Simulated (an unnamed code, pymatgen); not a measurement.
**What cell gives these lines?**

The list is the powder pattern of one crystalline phase, taken with neutrons of λ = 1.594 Å. It contains Cr and Mg.

Calculated pattern (pymatgen): kinematic powder neutron diffraction, constant wavelength, bound coherent scattering lengths of natural elements, Lorentz factor 1/(sin² θ cos θ), nuclear scattering alone, isotropic B of 1 Å² (Cr) and 0.88 Å² (Mg). Listed are lines of intensity 1 or more between 10° and 90°.

```
2θ (°)   d (Å)      I
28.172  3.2748    3.8
40.264  2.3156  100.0
49.864  1.8907    1.7
58.255  1.6374   24.6
65.941  1.4645    3.1
73.189  1.3369   65.6
87.003  1.1578   25.0
```

Q: What are the crystal system, the lattice parameters and the possible space groups?

Take 1/d² = (2 sin θ/λ)² for each line. The values are whole multiples N of one number, 0.093248 Å⁻², so the metric is cubic with N = h² + k² + l².

```
2θ (°)  1/d² (Å⁻²)  N  hkl  a = d√N (Å)
28.172     0.09325  1  100       3.2747
40.264     0.18649  2  110       3.2748
49.864     0.27975  3  111       3.2747
58.255     0.37300  4  200       3.2748
65.941     0.46624  5  210       3.2748
73.189     0.55949  6  211       3.2748
87.003     0.74599  8  220       3.2748
```

Cell: a = 3.2748 Å; volume 35.1 Å³.

In the true structure no condition holds for general hkl: the lattice is primitive. The space group sets no further condition on zones or rows. Absences alone leave P23, Pm-3, P432, P-43m and Pm-3m; intensities must choose among them.

The lines alone don't give the cell's content. In the model, 1 formula unit of MgCr fills the cell, 17.6 Å³ a site, density 3.61 g/cm³.

Structure used (MgCr, Pm-3m (no. 221)):

```csv
site,atom,x,y,z
1b,Cr,1/2,1/2,1/2
1a,Mg,0,0,0
```

The structure is made up (other elements in a known structure type) and was relaxed with DFT (PBEsol) in that symmetry; it need not be stable.

Wall times of the underlying runs (MgCr), all on 4 threads of Intel Xeon 6975P-C (Granite Rapids), shared host:

| program | run | level | atoms | k-mesh | cutoff | wall time |
| --- | --- | --- | --- | --- | --- | --- |
| pymatgen | neutron powder pattern | – | – | – | – | 0.96 s |
| unnamed code | cell relaxation | PBEsol, spin-polarised | 2 | 8×8×8 | 420 eV | 2.6 s |

[Logs are printed without paths, hosts, clocks, repeated set-up lines and the standing remarks that a program may print on its own settings, such as how far it seeks lower states.]

[A formula made up here can match a known compound.]
